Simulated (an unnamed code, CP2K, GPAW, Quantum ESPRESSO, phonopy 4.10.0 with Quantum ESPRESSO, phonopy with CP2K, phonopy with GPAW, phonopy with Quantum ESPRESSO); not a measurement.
## Ag2IBr (P4/mmm): modes at Γ in several programs

Wanted: relaxed cell and Γ modes of Ag2IBr (P4/mmm), from more than one program.

Main program and level: Quantum ESPRESSO 7.5; DFT LDA, scalar-relativistic, plane waves, JTH PAW pseudopotentials (first level).

The structure was built from a prototype and need not be the compound's stable phase.

## (1) Starting point

Symmetry: P4/mmm, No. 123, tetragonal system. The conventional cell has a = 4.216 Å, b = 4.216 Å, c = 5.962 Å, α = 90.00°, β = 90.00°, γ = 90.00°. Nearest to Ag lie 2 I at 2.98 Å and 4 Br at 2.98 Å. Ag has 2 Br at 2.98 Å and 4 I at 2.98 Å nearest. Nearest to Br lie 6 Ag at 2.98 Å. Nearest to I lie 6 Ag at 2.98 Å. Farther neighbours and most contacts between anions are not listed.

## (2) A probe with smearing

A cheap run with smearing and empty bands tells whether the crystal has a gap, which sets the smearing width and the k meshes later on.

This step: DFT LDA, scalar-relativistic, plane waves, PAW; PAW set soft_1 (unnamed code).

Contents of input.yaml:

```yaml
crystal:
  lattice:
    - [4.21602236, 0.0, 0.0]
    - [0.0, 4.21602236, 0.0]
    - [0.0, 0.0, 5.962356]
  atoms:
    - { symbol: Ag, position: [0.0, 0.0, 0.0] }
    - { symbol: Ag, position: [0.5, 0.5, 0.5] }
    - { symbol: Br, position: [0.5, 0.5, 0.0] }
    - { symbol: I, position: [0.0, 0.0, 0.5] }
kpoints:
  mp_grid: { grid: [4, 4, 4] }
hamiltonian:
  xc: lda
  pseudopotentials: { kind: paw, paw: { folder: soft_1 }, xc_functional: pbe }
scf:
  occupations: { method: gaussian, width: 0.1 }
output:
  forces: true
  stress: true
  eigenvalues: true
```

Command:

```console
$ dft run input.yaml --threads 4 --pin off --max-ram 9216MiB --backend cpu --events-out ev --progress --plain --runs-dir out
```

Numbers of over 12 decimals in the logs are rounded to 6 here.

The log of the run:

```text
Engine: dft, aarch64-unknown-linux-gnu
Pseudopotentials: kind: paw
Pseudopotential: Ag, paw, valence charge 19, recommended cutoff 420 eV (normal), soft_1/Ag.paw
Pseudopotential: Br, paw, valence charge 7, recommended cutoff 420 eV (normal), soft_1/Br.paw
Pseudopotential: I, paw, valence charge 17, recommended cutoff 420 eV (normal), soft_1/I.paw
Functional definition: SPW92
  exchange = slater_x
  correlation = pw_c
Crystal: 4 atoms, lattice volume = 105.980 Å³
Basis set: ecut = 420 eV, 2071 PW (Γ)
Bands: 38, of which v1, the nominal top of the filled ones, is band 31 counted from 1 (30 counted from 0)
Symmetry: 16 space group operations
Space group: P4/mmm (ITA 123), of the structure as read, at distance tolerance 4.7e-5 Å
k-points: 18 of 64
Non-local potential: Ag, projectors of the file, l = 0: 3, l = 1: 2, l = 2: 2, l = 3: 1
Non-local potential: Br, projectors of the file, l = 0: 2, l = 1: 2, l = 2: 2
[...]
Σ components = -24966.659353   (vs F -24966.659353, Δ=0.00e0)
--- Forces (eV/Å), atoms counted from 1 ---
  atom   1  Ag    -0.00000000    -0.00000000     0.00000000
  atom   2  Ag     0.00000000     0.00000000     0.00000000
  atom   3  Br     0.00000000     0.00000000     0.00000000
  atom   4  I     -0.00000000    -0.00000000     0.00000000
  max |Σ_I F_I| component: 1.33e-28 eV/Å
--- Stress (GPa, compression-positive) ---
       -4.369226       0.000000       0.000000
        0.000000      -4.369226       0.000000
        0.000000       0.000000      -5.168232
  P = ⅓ Tr σ = -4.6356 GPa (-46.356 kbar)
--- Band table (eV; the first three rows and the last of 18) ---
  k-point 0: bands = [... 27 lower, 5.6593, 6.6312, 6.6727, 6.6727, 8.7453, 9.1868, 14.3430, 16.9569, ... 1 higher]
  k-point 1: bands = [... 27 lower, 6.0761, 6.4881, 6.6725, 6.6725, 9.7166, 10.0678, 14.4955, 15.6795, ... 1 higher]
  k-point 2: bands = [... 27 lower, 6.3452, 6.4364, 6.6284, 6.6284, 10.8415, 11.3908, 14.1496, 14.3863, ... 1 higher]
  k-point 17: bands = [... 27 lower, 5.8202, 5.8202, 6.2068, 6.6259, 10.8403, 12.0354, 14.3479, 14.6704, ... 1 higher]
[key lines of the parts left out:]
SCF converged after 9 iterations
Free energy (F): -24966.659353 eV
Fermi energy:    8.654671 eV
```

Run time: 1.1 s. Hardware: 4 threads of Arm Neoverse V2, shared host; peak memory 0.41 GiB.

Numbers from this step:

- pressure: -4.636 GPa
- volume per atom: 26.49 Å³
- gap on the k-mesh: 0.2069 eV

A gap of 0.21 eV on this mesh is too small to trust, so smearing is kept; the start stands at -4.6 GPa.

## (3) Relaxing the cell, Quantum ESPRESSO LDA

A level has its own equilibrium cell, which is sought here; levels that aren't relaxed below take the first one's cell. Plane waves with JTH PAW potentials: the basis doesn't move with the atoms and converges with the cutoff.

This step: DFT LDA, scalar-relativistic, plane waves, JTH PAW pseudopotentials (Quantum ESPRESSO 7.5).

Contents of relax.py:

```python
import os
import numpy as np
from ase.io import read, write
from ase.calculators.espresso import Espresso, EspressoProfile
from ase.constraints import FixSymmetry
from ase.optimize import BFGS
from ase.filters import FrechetCellFilter

def calculator(label):
    return Espresso(profile=EspressoProfile(command='mpirun -n 4 pw.x -nk 4', pseudo_dir=os.path.abspath('pseudo')), directory=label,
                    pseudopotentials={'Ag': 'Ag.upf', 'Br': 'Br.upf', 'I': 'I.upf'}, kpts=(8, 8, 6),
                    input_data=dict(ecutwfc=54.0, ecutrho=270.0, occupations='smearing', smearing='fd', degauss=0.00735, conv_thr=1e-10,
                                    mixing_beta=0.7, electron_maxstep=200, tprnfor=True, tstress=True))

atoms = read('POSCAR')
atoms.set_constraint(FixSymmetry(atoms, symprec=1e-3))
atoms.calc = calculator('relax')
opt = BFGS(FrechetCellFilter(atoms), trajectory='relax.traj')
if not opt.run(fmax=0.002, steps=80):
    raise RuntimeError('relaxation not converged')
print('cell', atoms.cell.cellpar().round(4), 'volume per atom', round(atoms.get_volume() / len(atoms), 4))
```

Contents of POSCAR:

```
Ag Br I 
 1.0000000000000000
     4.2160223600000002    0.0000000000000000    0.0000000000000000
     0.0000000000000000    4.2160223600000002    0.0000000000000000
     0.0000000000000000    0.0000000000000000    5.9623559999999998
 Ag  Br  I  
   2   1   1
Direct
  0.0000000000000000  0.0000000000000000  0.0000000000000000
  0.5000000000000000  0.5000000000000000  0.5000000000000000
  0.5000000000000000  0.5000000000000000  0.0000000000000000
  0.0000000000000000  0.0000000000000000  0.5000000000000000
```

Command:

```console
$ python relax.py
```

The log of the run:

```text
[banners, grids, parts of the stress and lines that vanish by symmetry left out]
[clock times left out]
Step          Energy          fmax
BFGS:    0   -17089.135321        0.814381
BFGS:    1   -17089.159942        0.763339
BFGS:    2   -17089.298091        0.200016
BFGS:    3   -17089.305372        0.063612
[...]
BFGS:    8   -17089.305970        0.007120
BFGS:    9   -17089.305983        0.001907
cell [ 4.0853  4.0853  5.7224 90.     90.     90.    ] volume per atom 23.8764
```

Relaxation path:

| step | energy less that of the first step (eV) | volume (Å³) |
| --- | --- | --- |
| 1 | 0.0000 | 105.98 |
| 2 | -0.0246 | 105.11 |
| 3 | -0.1628 | 93.59 |
| 4 | -0.1701 | 95.83 |
| 5 | -0.1703 | 95.51 |
| 6 | -0.1703 | 95.48 |
| 7 | -0.1704 | 95.36 |
| 8 | -0.1706 | 95.35 |
| 9 | -0.1706 | 95.44 |
| 10 | -0.1707 | 95.51 |

```
conventional cell, symmetrised  before  after  change
                         a (Å)   4.216  4.085  -3.1 %
                         b (Å)   4.216  4.085  -3.1 %
                         c (Å)   5.962  5.722  -4.0 %
              volume (Å³/atom)   26.49  23.88  -9.9 %
```

The relaxed structure:

```xyz
4
Lattice="4.0853 0.0000 0.0000 0.0000 4.0853 0.0000 0.0000 0.0000 5.7224" Properties=species:S:1:pos:R:3 pbc="T T T"
Ag    0.0000    0.0000    0.0000
Ag    2.0427    2.0427    2.8612
Br    2.0427    2.0427    0.0000
I     0.0000    0.0000    2.8612
```

Numbers from this step:

* volume per atom: 23.88 Å³

The cutoff is raised for this step, since the stress converges more slowly than the forces and a low one would shrink the cell.

## (4) Displaced cells, Quantum ESPRESSO LDA (own cell)

At the zone centre all cells move alike, so single atoms of the unit cell are moved, by 0.02 Å along the few directions that symmetry leaves unlike.

Contents of forces.py:

```python
import os
import numpy as np
from ase.io import read, write
from ase.calculators.espresso import Espresso, EspressoProfile
from glob import glob

def calculator(label):
    return Espresso(profile=EspressoProfile(command='mpirun -n 4 pw.x -nk 4', pseudo_dir=os.path.abspath('pseudo')), directory=label,
                    pseudopotentials={'Ag': 'Ag.upf', 'Br': 'Br.upf', 'I': 'I.upf'}, kpts=(8, 8, 6),
                    input_data=dict(ecutwfc=40.0, ecutrho=200.0, occupations='smearing', smearing='fd', degauss=0.00735, conv_thr=1e-10,
                                    mixing_beta=0.7, electron_maxstep=200, tprnfor=True, tstress=False))

forces = []
for name in sorted(glob('POSCAR-*')):
    atoms = read(name, format='vasp')
    atoms.calc = calculator(name.replace('POSCAR', 'disp'))
    forces.append(atoms.get_forces())
    print(name, 'energy', round(atoms.get_potential_energy(), 6), 'eV  largest force', round(float(abs(forces[-1]).max()), 5), 'eV/A', flush=True)
np.save('forces.npy', np.array(forces))
```

Contents of POSCAR:

```
Ag Br I 
 1.0000000000000000
     4.0853123000000000    0.0000000000000000    0.0000000000000000
     0.0000000000000000    4.0853123000000000    0.0000000000000000
     0.0000000000000000    0.0000000000000000    5.7224079000000003
 Ag  Br  I  
   2   1   1
Direct
  0.0000000000000000  0.0000000000000000  0.0000000000000000
  0.5000000000000000  0.5000000000000000  0.5000000000000000
  0.5000000000000000  0.5000000000000000  0.0000000000000000
  0.0000000000000000  0.0000000000000000  0.5000000000000000
```

Contents of displace.py:

```python
import phonopy
from phonopy.interface.calculator import read_crystal_structure, write_supercells_with_displacements

cell, info = read_crystal_structure('POSCAR', interface_mode='vasp')
ph = phonopy.Phonopy(cell, supercell_matrix=[1, 1, 1], primitive_matrix='P')
ph.generate_displacements(distance=0.02)
write_supercells_with_displacements('vasp', ph.supercell, ph.supercells_with_displacements)
ph.save('phonopy_disp.yaml')
print(len(ph.supercells_with_displacements), 'displaced supercells of', len(ph.supercell), 'atoms')
```

Command:

```console
$ python displace.py
$ python forces.py
```

The log of the run:

```text
POSCAR-001 energy -17089.293421 eV  largest force 0.05265 eV/A
POSCAR-002 energy -17089.293574 eV  largest force 0.02985 eV/A
POSCAR-003 energy -17089.293441 eV  largest force 0.04357 eV/A
POSCAR-004 energy -17089.293063 eV  largest force 0.07544 eV/A
```

The largest force components lie between 0.030 and 0.075 eV/Å. The forces are taken at 40 Ry, well under the cutoff of the relaxation, so they carry a larger basis error.

## (5) From forces to phonons, Quantum ESPRESSO LDA (own cell)

Forces over shifts give the constants, symmetry fills in the rest, and the drift of the forces is removed so that the acoustic modes vanish at Γ.

Contents of phonons.py:

```python
import numpy as np
import phonopy

ph = phonopy.load('phonopy_disp.yaml', produce_fc=False, is_nac=False)
f = np.load('forces.npy')
ph.forces = f - f.mean(axis=1, keepdims=True)
ph.produce_force_constants()
ph.symmetrize_force_constants()
ph.run_qpoints([[0, 0, 0]])
print('THz', np.round(ph.qpoints.frequencies[0], 3))
ph.set_irreps([0, 0, 0], degeneracy_tolerance=0.05)
ph.show_irreps()
```

Command:

```console
$ python phonons.py
```

The log of the run:

```text
THz [-0.     0.     0.     0.798  0.798  1.343  2.172  2.172  2.762  3.444
  3.444  4.174]

-------------------------------
  Irreducible representations
-------------------------------
q-point: [0. 0. 0.]
Point group: 4/mmm
Point group at q-point: 4/mmm

Original rotation matrices:

     1         2         3         4         5         6
 --------  --------  --------  --------  --------  --------
  1  0  0  -1  0  0   0 -1  0   0  1  0  -1  0  0   1  0  0
  0  1  0   0 -1  0   1  0  0  -1  0  0   0 -1  0   0  1  0
  0  0  1   0  0 -1   0  0  1   0  0 -1   0  0  1   0  0 -1

     7         8         9        10        11        12
 --------  --------  --------  --------  --------  --------
  0  1  0   0 -1  0   1  0  0  -1  0  0   0 -1  0   0  1  0
 -1  0  0   1  0  0   0 -1  0   0  1  0  -1  0  0   1  0  0
  0  0  1   0  0 -1   0  0 -1   0  0  1   0  0 -1   0  0  1

    13        14        15        16
 --------  --------  --------  --------
 -1  0  0   1  0  0   0  1  0   0 -1  0
  0  1  0   0 -1  0   1  0  0  -1  0  0
  0  0 -1   0  0  1   0  0 -1   0  0  1

Transformation matrix:

 1.000  0.000  0.000
 0.000  1.000  0.000
 0.000  0.000  1.000

Rotation matrices after transformation matrix:

     E         i        C4        S4        C2        sgh
 --------  --------  --------  --------  --------  --------
  1  0  0  -1  0  0   0 -1  0   0  1  0  -1  0  0   1  0  0
  0  1  0   0 -1  0   1  0  0  -1  0  0   0 -1  0   0  1  0
  0  0  1   0  0 -1   0  0  1   0  0 -1   0  0  1   0  0 -1

    C4        S4        C2'       sgv      C2''       sgd
 --------  --------  --------  --------  --------  --------
  0  1  0   0 -1  0   1  0  0  -1  0  0   0 -1  0   0  1  0
 -1  0  0   1  0  0   0 -1  0   0  1  0  -1  0  0   1  0  0
  0  0  1   0  0 -1   0  0 -1   0  0  1   0  0 -1   0  0  1

    C2'       sgv      C2''       sgd
 --------  --------  --------  --------
 -1  0  0   1  0  0   0  1  0   0 -1  0
  0  1  0   0 -1  0   1  0  0  -1  0  0
  0  0 -1   0  0  1   0  0 -1   0  0  1

Character table:

  1 (  -0.000): Not found. Try adjusting tolerance value in IRREPS.
    ( 3,   0.0) ( 3, 180.0) ( 1,   0.0) ( 1, 180.0) ( 1, 180.0) ( 1,   0.0)
    ( 1,   0.0) ( 1, 180.0) ( 1, 180.0) ( 1,   0.0) ( 1, 180.0) ( 1,   0.0)
    ( 1, 180.0) ( 1,   0.0) ( 1, 180.0) ( 1,   0.0)

  4 (   0.798): Eu
    ( 2,   0.0) ( 2, 180.0) ( 0,   0.0) ( 0,   0.0) ( 2, 180.0) ( 2,   0.0)
    ( 0,   0.0) ( 0,   0.0) ( 0,   0.0) ( 0,   0.0) ( 0,   0.0) ( 0,   0.0)
    ( 0,   0.0) ( 0,   0.0) ( 0,   0.0) ( 0,   0.0)

  6 (   1.343): A2u
    ( 1,   0.0) ( 1, 180.0) ( 1,   0.0) ( 1, 180.0) ( 1,   0.0) ( 1, 180.0)
    ( 1,   0.0) ( 1, 180.0) ( 1, 180.0) ( 1,   0.0) ( 1, 180.0) ( 1,   0.0)
    ( 1, 180.0) ( 1,   0.0) ( 1, 180.0) ( 1,   0.0)

  7 (   2.172): Eu
    ( 2,   0.0) ( 2, 180.0) ( 0,   0.0) ( 0,   0.0) ( 2, 180.0) ( 2,   0.0)
    ( 0,   0.0) ( 0,   0.0) ( 0,   0.0) ( 0,   0.0) ( 0,   0.0) ( 0,   0.0)
    ( 0,   0.0) ( 0,   0.0) ( 0,   0.0) ( 0,   0.0)

  9 (   2.762): A2u
    ( 1,   0.0) ( 1, 180.0) ( 1,   0.0) ( 1, 180.0) ( 1,   0.0) ( 1, 180.0)
    ( 1,   0.0) ( 1, 180.0) ( 1, 180.0) ( 1,   0.0) ( 1, 180.0) ( 1,   0.0)
    ( 1, 180.0) ( 1,   0.0) ( 1, 180.0) ( 1,   0.0)

 10 (   3.444): Eu
    ( 2,   0.0) ( 2, 180.0) ( 0,   0.0) ( 0,   0.0) ( 2, 180.0) ( 2,   0.0)
    ( 0,   0.0) ( 0,   0.0) ( 0,   0.0) ( 0,   0.0) ( 0,   0.0) ( 0,   0.0)
    ( 0,   0.0) ( 0,   0.0) ( 0,   0.0) ( 0,   0.0)

 12 (   4.174): A2u
    ( 1,   0.0) ( 1, 180.0) ( 1,   0.0) ( 1, 180.0) ( 1,   0.0) ( 1, 180.0)
    ( 1,   0.0) ( 1, 180.0) ( 1, 180.0) ( 1,   0.0) ( 1, 180.0) ( 1,   0.0)
    ( 1, 180.0) ( 1,   0.0) ( 1, 180.0) ( 1,   0.0)
```

Numbers from this step:

```
highest optical zone-centre mode (no LO-TO term) : 139.2 cm⁻¹
lowest optical zone-centre mode                  : 26.62 cm⁻¹
```

No LO-TO term; unit eigenvectors of the mass-weighted matrix. The modes at Γ (shares of kinetic energy by element, %):

```csv
mode,frequency (cm⁻¹),Ag %,Br %,I %
1,0.0,51,19,30
2,0.0,51,19,30
3,0.0,51,19,30
4,26.6,74,5,20
5,26.6,74,5,20
6,44.8,79,2,18
7,72.5,31,68,1
8,72.5,31,68,1
9,92.1,39,57,4
10,114.9,43,8,49
11,114.9,43,8,49
12,139.2,31,22,48
```

Displacements in mode 5 (26.6 cm⁻¹), the largest set to 1:
```
Ag1  1.00 -0.30  0.00
Ag2 -0.61  0.18  0.00
Br3  0.36 -0.11  0.00
I4  -0.56  0.17  0.00
```

Displacements in mode 12 (139.2 cm⁻¹), the largest set to 1:
```
Ag1  0.00  0.00 -0.82
Ag2  0.00  0.00  0.28
Br3  0.00  0.00 -0.85
I4   0.00  0.00  1.00
```

The lowest optical mode at Γ lies at 27 cm⁻¹.

## (6) The level's own cell, GPAW LDA

A level has its own equilibrium cell, which is sought here; levels that aren't relaxed below take the first one's cell. Plane waves don't move with the atoms and converge with the cutoff; the PAW setups add fixed atomic parts.

This step: DFT LDA, scalar-relativistic, plane waves, GPAW PAW setups (GPAW 26.7.0).

Contents of relax.py:

```python
import os
import numpy as np
from ase.io import read, write
from gpaw import GPAW, PW, FermiDirac
from ase.constraints import FixSymmetry
from ase.optimize import BFGS
from ase.filters import FrechetCellFilter

def calculator(label):
    return GPAW(mode=PW(650), xc='LDA', kpts={'size': (8, 8, 6), 'gamma': True}, occupations=FermiDirac(0.1),
                convergence={'forces': 1e-4, 'density': 1e-7}, maxiter=200, txt=label + '.txt')

atoms = read('POSCAR')
atoms.set_constraint(FixSymmetry(atoms, symprec=1e-3))
atoms.calc = calculator('relax')
opt = BFGS(FrechetCellFilter(atoms), trajectory='relax.traj')
if not opt.run(fmax=0.002, steps=80):
    raise RuntimeError('relaxation not converged')
print('cell', atoms.cell.cellpar().round(4), 'volume per atom', round(atoms.get_volume() / len(atoms), 4))
```

POSCAR is that of step 4.

Command:

```console
$ mpirun -n 4 gpaw python relax.py
```

The log of the run:

```text
[clock times left out]
Step          Energy          fmax
BFGS:    0      -12.637648        0.026640
BFGS:    1      -12.637678        0.024196
BFGS:    2      -12.637826        0.001628
cell [ 4.0894  4.0894  5.7277 90.     90.     90.    ] volume per atom 23.9468
cell [ 4.0894  4.0894  5.7277 90.     90.     90.    ] volume per atom 23.9468
cell [ 4.0894  4.0894  5.7277 90.     90.     90.    ] volume per atom 23.9468
cell [ 4.0894  4.0894  5.7277 90.     90.     90.    ] volume per atom 23.9468
```

Step by step:

| step | energy less that of the first step (eV) | volume (Å³) |
| --- | --- | --- |
| 1 | 0.0000 | 95.51 |
| 2 | 0.0000 | 95.53 |
| 3 | -0.0002 | 95.79 |

| conventional cell, symmetrised | before | after | change |
| --- | --- | --- | --- |
| a (Å) | 4.085 | 4.089 | +0.1 % |
| b (Å) | 4.085 | 4.089 | +0.1 % |
| c (Å) | 5.722 | 5.728 | +0.1 % |
| volume (Å³/atom) | 23.88 | 23.95 | +0.3 % |

Final coordinates:

```
Ag Br I
1.0
     4.08943    0.00000    0.00000
     0.00000    4.08943    0.00000
     0.00000    0.00000    5.72772
Ag Br I
2 1 1
Direct
  0.00000 0.00000 0.00000
  0.50000 0.50000 0.50000
  0.50000 0.50000 0.00000
  0.00000 0.00000 0.50000
```

Numbers from this step:

| Item | Value |
| --- | --- |
| volume per atom | 23.95 Å³ |

Its volume is 0.3 % above that of the first level. The cutoff is raised for this step, since the stress converges more slowly than the forces and a low one would shrink the cell.

## (7) Displaced cells, GPAW LDA (own cell)

Contents of forces.py:

```python
import os
import numpy as np
from ase.io import read, write
from gpaw import GPAW, PW, FermiDirac
from glob import glob
from ase.parallel import parprint, world

def calculator(label):
    return GPAW(mode=PW(500), xc='LDA', kpts={'size': (8, 8, 6), 'gamma': True}, occupations=FermiDirac(0.1),
                convergence={'forces': 1e-4, 'density': 1e-7}, maxiter=200, txt=label + '.txt')

forces = []
for name in sorted(glob('POSCAR-*')):
    atoms = read(name, format='vasp')
    atoms.calc = calculator(name.replace('POSCAR', 'disp'))
    forces.append(atoms.get_forces())
    parprint(name, 'energy', round(atoms.get_potential_energy(), 6), 'eV  largest force', round(float(abs(forces[-1]).max()), 5), 'eV/A', flush=True)
if world.rank == 0:
    np.save('forces.npy', np.array(forces))
```

Contents of POSCAR:

```
Ag Br I 
 1.0000000000000000
     4.0894316999999987    0.0000000000000000    0.0000000000000000
     0.0000000000000000    4.0894316999999987    0.0000000000000000
     0.0000000000000000    0.0000000000000000    5.7277173999999995
 Ag  Br  I  
   2   1   1
Direct
  0.0000000000000000  0.0000000000000000  0.0000000000000000
  0.5000000000000000  0.5000000000000000  0.5000000000000000
  0.5000000000000000  0.5000000000000000  0.0000000000000000
  0.0000000000000000  0.0000000000000000  0.5000000000000000
```

displace.py is that of step 4.

Command:

```console
$ python displace.py
$ mpirun -n 4 gpaw python forces.py
```

The log of the run:

```text
POSCAR-001 energy -12.627909 eV  largest force 0.05065 eV/A
POSCAR-002 energy -12.62805 eV  largest force 0.02872 eV/A
POSCAR-003 energy -12.627914 eV  largest force 0.04383 eV/A
POSCAR-004 energy -12.62756 eV  largest force 0.0736 eV/A
```

Numbers from this step:

| Property | Result |
| --- | --- |
| net force left over, by displaced cell | 0, 1.00e-5, 0, 0 eV/Å |

The largest force components lie between 0.029 and 0.074 eV/Å.

[end of part 1 of 2]

[Host names and launcher messages were left out of these logs when they were recorded.]

[Logs are printed without paths, hosts, clocks, repeated set-up lines and the standing remarks that a program may print on its own settings, such as how far it seeks lower states.]

[Hosts, paths, dates, database ids (printed as entryN), source tags and the programs' standing remarks are cut or masked in the printed files.]
